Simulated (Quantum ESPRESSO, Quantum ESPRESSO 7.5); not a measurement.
## germanene, 1 layer: a series in the field along the normal

What law, if any, do the results for germanene, 1 layer follow against the field along the normal?

Calculated with Quantum ESPRESSO 7.5; plane-wave DFT, PBE, PseudoDojo fully relativistic norm-conserving pseudopotentials (geometry by pw.x at PBE-D3(BJ), GBRV ultrasoft).

## 1. The structure

The cell holds 2 atoms: 2 Ge. Cell: a = 4.060 Å, b = 4.060 Å, c = 17.690 Å, α = 90.0°, β = 90.0°, γ = 120.0°. It derives from Ge. Vacuum lies along c.

Set-up: Cell and atoms are relaxed without a field with a D3(BJ) correction and then held. Sawtooth field with dipole correction, 17 Å of vacuum in the starting cell, Fermi-Dirac smearing of 0.002 Ry; bands along a path at each field. Spin-orbit coupling with fully relativistic files.

Members -0.1, 0.2 and -0.2 took the same steps and show in the table alone.

## 2. Variable-cell relaxation of the reference

What the set-up leaves free in this member is relaxed.

Input file ref.relax.in:

```
&control
  prefix = 'ref.relax'
  outdir = './out'
  pseudo_dir = './pseudo'
  nstep = 80
  forc_conv_thr = 0.0004
  calculation = 'vc-relax'
  etot_conv_thr = 1e-06
/
&system
  ibrav = 0
  nat = 2
  ntyp = 1
  ecutwfc = 50
  ecutrho = 250
  vdw_corr = 'grimme-d3'
  dftd3_version = 4
  occupations = 'smearing'
  smearing = 'fd'
  degauss = 0.004
/
&electrons
  conv_thr = 1e-09
  mixing_beta = 0.4
  electron_maxstep = 120
  mixing_mode = 'plain'
/
&ions
/
&cell
  cell_dofree = '2Dxy'
  press_conv_thr = 0.3
/
ATOMIC_SPECIES
  Ge  72.6300  ge_pbe_v1.4.uspp.F.UPF
CELL_PARAMETERS angstrom
  4.06000000000000 0.00000000000000 0.00000000000000
  -2.03000000000000 3.51606313936482 0.00000000000000
  0.00000000000000 0.00000000000000 17.69000000000000
ATOMIC_POSITIONS crystal
  Ge  0.666666666700 0.333333333300 0.480497456190
  Ge  0.333333333300 0.666666666700 0.519502543810
K_POINTS automatic
  12 12 1 0 0 0
```

Run with:

```console
> OMP_NUM_THREADS=1 mpirun -n 4 pw.x -nk 4 -in ref.relax.in > ref.relax.out
```

What it wrote:

```text
Program PWSCF v.7.5 starts
[citation notice left out]

     Parallel version (MPI & OpenMP), running on       4 processor cores
     Number of MPI processes:                 4
     Threads/MPI process:                     1

     MPI processes distributed on     1 nodes
[...]
Current dimensions of program PWSCF are:
     Max number of different atomic species (ntypx) = 10
     Max number of k-points (npk) =  40000
     Max angular momentum in pseudopotentials (lmaxx) =  4
     Message from routine setup:
     using ibrav=0 with symmetry is DISCOURAGED, use correct ibrav instead

     K-points division:     npool     =       4
     Subspace diagonalization in iterative solution of the eigenvalue problem:
     a serial algorithm will be used

     G-vector sticks info
     --------------------
     sticks:   dense  smooth     PW     G-vecs:    dense   smooth      PW
     Sum        1027     817    241               113779    81307   12801

     Using Slab Decomposition

     bravais-lattice index     =            0
     lattice parameter (alat)  =       7.6723  a.u.
     unit-cell volume          =    1704.1473 (a.u.)^3
     number of atoms/cell      =            2
     number of atomic types    =            1
     number of electrons       =        28.00
     number of Kohn-Sham states=           18
     kinetic-energy cutoff     =      50.0000  Ry
     charge density cutoff     =     250.0000  Ry
     scf convergence threshold =      1.0E-09
     mixing beta               =       0.4000
     number of iterations used =            8  plain     mixing
     energy convergence thresh.=      1.0E-06
     force convergence thresh. =      4.0E-04
     press convergence thresh. =      3.0E-01
     Exchange-correlation=  SLA  PW   PBX  PBC
                           (   1   4   3   4   0   0   0)
     nstep                     =           80

     celldm(1)=   7.672288  celldm(2)=   0.000000  celldm(3)=   0.000000
     celldm(4)=   0.000000  celldm(5)=   0.000000  celldm(6)=   0.000000

     crystal axes: (cart. coord. in units of alat)
               a(1) = (   1.000000   0.000000   0.000000 )
               a(2) = (  -0.500000   0.866025   0.000000 )
               a(3) = (   0.000000   0.000000   4.357143 )

     reciprocal axes: (cart. coord. in units 2 pi/alat)
               b(1) = (  1.000000  0.577350 -0.000000 )
               b(2) = (  0.000000  1.154701  0.000000 )
               b(3) = (  0.000000 -0.000000  0.229508 )

     PseudoPot. # 1 for Ge read from file:
     ./pseudo/ge_pbe_v1.4.uspp.F.UPF
     Pseudo is Ultrasoft + core correction, Zval = 14.0
     Generated by new atomic code, or converted to UPF format
     Using radial grid of  873 points,  6 beta functions with:
                l(1) =   0
                l(2) =   0
                l(3) =   1
                l(4) =   1
                l(5) =   2
                l(6) =   2
     Q(r) pseudized with  8 coefficients,  rinner =    1.400   1.400   1.400
                                                       1.400   1.400

     atomic species   valence    mass     pseudopotential
     Ge               14.00    72.63000     Ge( 1.00)

     12 Sym. Ops., with inversion, found

   Cartesian axes

     site n.     atom                  positions (alat units)
         1        Ge     tau(   1) = (   0.5000000   0.2886751   2.0935961  )
         2        Ge     tau(   2) = (  -0.0000000   0.5773503   2.2635468  )

     --------------------------------------------
     DFT-D3 Dispersion Correction (3-body terms):
     --------------------------------------------
       Reference C6 values for interpolation:

         atom   Coordination number   C6
         Ge         0.000           727.09
         Ge         0.943           633.70
         Ge         1.945           573.31
         Ge         2.919           459.90
         Ge         3.897           360.58

       Values used:

         atom   Coordination number  R0_AB[au]  C6      C8
         Ge         2.934            3.649    459.41  42313.10
         Ge         2.934            3.649    459.41  42313.10

         Molecular C6 ( Ry / a.u.^6 ) =      1837.65

     number of k points=    19  Fermi-Dirac smearing, width (Ry)=  0.0040
                       cart. coord. in units 2pi/alat
        k(    1) = (   0.0000000   0.0000000   0.0000000), wk =   0.0138889
        k(    2) = (   0.0000000   0.0962250   0.0000000), wk =   0.0833333
        k(    3) = (   0.0000000   0.1924501   0.0000000), wk =   0.0833333
        k(    4) = (   0.0000000   0.2886751   0.0000000), wk =   0.0833333
        k(    5) = (   0.0000000   0.3849002   0.0000000), wk =   0.0833333
        k(    6) = (   0.0000000   0.4811252   0.0000000), wk =   0.0833333
        k(    7) = (   0.0000000  -0.5773503   0.0000000), wk =   0.0416667
        k(    8) = (   0.0833333   0.1443376   0.0000000), wk =   0.0833333
        k(    9) = (   0.0833333   0.2405626   0.0000000), wk =   0.1666667
        k(   10) = (   0.0833333   0.3367877   0.0000000), wk =   0.1666667
[...]
k(   19) = (   0.3333333   0.5773503   0.0000000), wk =   0.0277778

     Dense  grid:   113779 G-vectors     FFT dimensions: (  40,  40, 180)

     Smooth grid:    81307 G-vectors     FFT dimensions: (  36,  36, 160)

     Estimated max dynamical RAM per process >     179.62 MB

     Estimated total dynamical RAM >     635.15 MB

     Initial potential from superposition of free atoms

     starting charge      27.9983, renormalised to      28.0000

     negative rho (up, down):  2.239E-04 0.000E+00
     Starting wfcs are   18 randomized atomic wfcs

     total cpu time spent up to now is        1.2 secs

     per-process dynamical memory:    84.8 Mb

     Self-consistent Calculation

     iteration #  1     ecut=    50.00 Ry     beta= 0.40
     Davidson diagonalization with overlap
     ethr =  1.00E-02,  avg # of iterations =  3.9

     Threshold (ethr) on eigenvalues was too large:
     Diagonalizing with lowered threshold

     Davidson diagonalization with overlap
     ethr =  1.21E-04,  avg # of iterations =  3.6

     negative rho (up, down):  2.934E-04 0.000E+00

     total cpu time spent up to now is        4.6 secs

     total energy              =    -427.25448446 Ry
     estimated scf accuracy    <       0.03747319 Ry

     iteration #  2     ecut=    50.00 Ry     beta= 0.40
[...]
negative rho (up, down):  3.640E-04 0.000E+00

[...]
total energy              =    -427.25279310 Ry
     estimated scf accuracy    <       0.00917574 Ry

[...]
Self-consistent Calculation

     iteration #  1     ecut=    50.00 Ry     beta= 0.40
     Davidson diagonalization with overlap
     ethr =  1.00E-06,  avg # of iterations =  3.0

     Threshold (ethr) on eigenvalues was too large:
     Diagonalizing with lowered threshold

     Davidson diagonalization with overlap
     ethr =  1.96E-09,  avg # of iterations =  4.0

     negative rho (up, down):  4.191E-04 0.000E+00

     total cpu time spent up to now is       35.4 secs

     total energy              =    -427.25384041 Ry
     estimated scf accuracy    <       0.00000012 Ry

[...]
iteration #  4     ecut=    50.00 Ry     beta= 0.40
[...]
negative rho (up, down):  4.200E-04 0.000E+00

[...]
End of self-consistent calculation

[...]
the Fermi energy is    -2.1945 ev

!    total energy              =    -427.25384043 Ry
     estimated scf accuracy    <          5.0E-11 Ry
     smearing contrib. (-TS)   =      -0.00015589 Ry
     internal energy E=F+TS    =    -427.25368453 Ry

     The total energy is F=E-TS. E is the sum of the following terms:
     one-electron contribution =   -1115.62335409 Ry
     hartree contribution      =     573.14527139 Ry
     xc contribution           =    -116.44470863 Ry
     ewald contribution        =     231.69152934 Ry
     DFT-D3 Dispersion         =      -0.02242255 Ry

     convergence has been achieved in   4 iterations

     negative rho (up, down):  4.200E-04 0.000E+00

     Forces acting on atoms (cartesian axes, Ry/au):

     atom    1 type  1   force =     0.00000000    0.00000000    0.00153185
     atom    2 type  1   force =     0.00000000    0.00000000   -0.00153185

     Total force =     0.002166     Total SCF correction =     0.000024

     Computing stress (Cartesian axis) and pressure

     negative rho (up, down):  4.200E-04 0.000E+00
          total   stress  (Ry/bohr**3)                   (kbar)     P=       -2.38
  -0.00002304   0.00000000  -0.00000000           -3.39        0.00       -0.00
   0.00000000  -0.00002304  -0.00000000            0.00       -3.39       -0.00
   0.00000000   0.00000000  -0.00000249            0.00        0.00       -0.37

     Energy error            =      7.0E-05 Ry
     Gradient error          =      1.5E-03 Ry/Bohr
     Cell gradient error     =      3.4E+00 kbar

     number of scf cycles    =   3
     number of bfgs steps    =   2

     enthalpy           old  =    -427.2537699374 Ry
     enthalpy           new  =    -427.2538404257 Ry

     CASE: enthalpy          _new < enthalpy          _old

     new trust radius        =       0.0092392898 bohr
     new conv_thr            =            3.8E-11 Ry

     new unit-cell volume =   1695.48992 a.u.^3 (   251.24568 Ang^3 )
     density =      0.96006 g/cm^3

CELL_PARAMETERS (angstrom)
   4.049674089   0.000000000   0.000000000
  -2.024837044   3.507120638   0.000000000
   0.000000000   0.000000000  17.690000000

ATOMIC_POSITIONS (crystal)
Ge               0.6666666667        0.3333333333        0.4807516210
Ge               0.3333333333        0.6666666667        0.5192483790

[...]
NEW-OLD atomic charge density approx. for the potential
     New effective cutoffs (rho, wfc):  251.23   50.25

     negative rho (up, down):  4.175E-04 0.000E+00

     total cpu time spent up to now is       42.8 secs

     per-process dynamical memory:    89.4 Mb

[...]
!    total energy              =    -427.25392971 Ry
[...]
Total force =     0.001187     Total SCF correction =     0.000004
[...]
number of bfgs steps    =   3
[...]
new trust radius        =       0.0138589347 bohr
[...]
!    total energy              =    -427.25403256 Ry
[...]
Total force =     0.000125     Total SCF correction =     0.000029
[...]
number of bfgs steps    =   4
[...]
new trust radius        =       0.0207884020 bohr
[...]
!    total energy              =    -427.25412491 Ry
[...]
Total force =     0.001858     Total SCF correction =     0.000000
[...]
number of bfgs steps    =   5
[...]
new trust radius        =       0.0175800916 bohr
[...]
!    total energy              =    -427.25415505 Ry
[...]
Total force =     0.002835     Total SCF correction =     0.000021
[...]
number of bfgs steps    =   6
[...]
new trust radius        =       0.0039096375 bohr
[...]
!    total energy              =    -427.25416385 Ry
[...]
Total force =     0.002641     Total SCF correction =     0.000016
[...]
number of bfgs steps    =   7
[...]
new trust radius        =       0.0043006012 bohr
[...]
!    total energy              =    -427.25417830 Ry
[...]
Total force =     0.001853     Total SCF correction =     0.000018
[...]
number of bfgs steps    =   8
[...]
new trust radius        =       0.0064509019 bohr
[...]
!    total energy              =    -427.25418903 Ry
[...]
Total force =     0.000531     Total SCF correction =     0.000017
[...]
number of bfgs steps    =   9
[...]
new trust radius        =       0.0023643068 bohr
[...]
!    total energy              =    -427.25418995 Ry
[...]
Total force =     0.000042     Total SCF correction =     0.000002
[...]
Self-consistent Calculation

     iteration #  1     ecut=    50.00 Ry     beta= 0.40
     Davidson diagonalization with overlap
     ethr =  1.00E-06,  avg # of iterations = 14.1

     negative rho (up, down):  2.986E-04 0.000E+00

     total cpu time spent up to now is      161.3 secs

     total energy              =    -427.25478301 Ry
     estimated scf accuracy    <       0.04026581 Ry

[...]
iteration # 10     ecut=    50.00 Ry     beta= 0.40
[...]
negative rho (up, down):  4.276E-04 0.000E+00

[...]
End of self-consistent calculation

          k = 0.0000 0.0000 0.0000 ( 10053 PWs)   bands (ev):

   -26.6572 -26.6572 -26.6007 -26.6007 -26.5831 -26.5147 -26.4149 -26.4149
   -26.3855 -26.3855 -13.4763  -5.6856  -2.5915  -2.5915  -1.5420   0.1414
     1.7624   1.7624

          k = 0.0000 0.0972 0.0000 ( 10023 PWs)   bands (ev):

   -26.6606 -26.6605 -26.6020 -26.5961 -26.5792 -26.5114 -26.4235 -26.4232
   -26.3795 -26.3773 -13.3994  -5.7346  -3.4602  -2.7527  -0.6815   0.1792
     1.6631   2.0555

          k = 0.0000 0.1945 0.0000 ( 10015 PWs)   bands (ev):

   -26.6674 -26.6671 -26.6076 -26.5859 -26.5704 -26.5020 -26.4381 -26.4376
   -26.3711 -26.3634 -13.1705  -6.1154  -4.2445  -3.1227  -0.1000   0.2513
     1.9242   2.3353

          k = 0.0000 0.2917 0.0000 (  9987 PWs)   bands (ev):

   -26.6741 -26.6716 -26.6165 -26.5751 -26.5638 -26.4884 -26.4517 -26.4487
   -26.3666 -26.3505 -12.7962  -7.0590  -4.2925  -3.5263  -0.3447   0.2452
     2.2549   2.9343

          k = 0.0000 0.3889 0.0000 (  9989 PWs)   bands (ev):

   -26.6789 -26.6720 -26.6272 -26.5668 -26.5623 -26.4766 -26.4618 -26.4504
   -26.3669 -26.3404 -12.2956  -8.1528  -3.9667  -3.8593  -0.7768  -0.0183
     2.4547   3.3492

          k = 0.0000 0.4861 0.0000 (  9940 PWs)   bands (ev):

   -26.6816 -26.6686 -26.6377 -26.5638 -26.5622 -26.4729 -26.4676 -26.4420
   -26.3703 -26.3339 -11.7363  -9.1060  -4.0732  -3.5466  -1.2224  -0.3490
     2.9099   4.0084

[...]
k = 0
[key lines of the parts left out:]
total energy              =    -427.25415747 Ry
the Fermi energy is    -2.1532 ev
convergence has been achieved in   6 iterations
```

The job ended after 3 min (4 MPI ranks of Arm Neoverse V1, shared host; peak memory 0.8 GiB; 12 min of CPU time).

Step by step:

```
step  energy less that of the first step (eV)  largest force (eV/Å)  volume (Å³)
   1                                   0.0000                0.0679       252.53
   2                                  -0.0010                0.0545       252.19
   3                                  -0.0019                0.0394       251.81
   4                                  -0.0032                0.0216       251.25
   5                                  -0.0046                0.0023       250.40
   6                                  -0.0058                0.0338       249.14
   7                                  -0.0062                0.0515       248.07
   8                                  -0.0063                0.0480       247.83
   9                                  -0.0065                0.0337       247.58
  10                                  -0.0067                0.0097       247.37
  11                                  -0.0067                0.0008       247.34
  12                                  -0.0063                0.0003       247.34
```

```
cell as run  before  after  change
      a (Å)   4.060  4.018  -1.0 %
      b (Å)   4.060  4.018  -1.0 %
```

The relaxed structure:

```cif
data_structure
_symmetry_space_group_name_H-M 'P 1'
_symmetry_Int_Tables_number 1
_cell_length_a 4.0180
_cell_length_b 4.0180
_cell_length_c 17.6900
_cell_angle_alpha 90.000
_cell_angle_beta 90.000
_cell_angle_gamma 120.000
_cell_volume 247.34
loop_
_atom_site_label
_atom_site_type_symbol
_atom_site_fract_x
_atom_site_fract_y
_atom_site_fract_z
_atom_site_occupancy
Ge1 Ge 0.66667 0.33333 0.48063 1
Ge2 Ge 0.33333 0.66667 0.51937 1
```

 The last row is no step: it is a fresh SCF in the final cell with a new plane-wave basis, +0 meV from the row before.

Read from the output:

- free energy: -5813.0890 eV
- energy at zero smearing: -5813.0879 eV
- Fermi energy: -2.153 eV

(Continued in part 2 of 4.)

[Logs are printed without paths, hosts, clocks, repeated set-up lines and the standing remarks that a program may print on its own settings, such as how far it seeks lower states.]

[Hosts, paths, dates, database ids (printed as entryN), source tags and the programs' standing remarks are cut or masked in the printed files.]

[Maps of the electrostatic potential energy from the unnamed code leave out the sawtooth potential of an applied field or a dipole correction, so their vacuum need not be flat; planar profiles and work functions include it.]
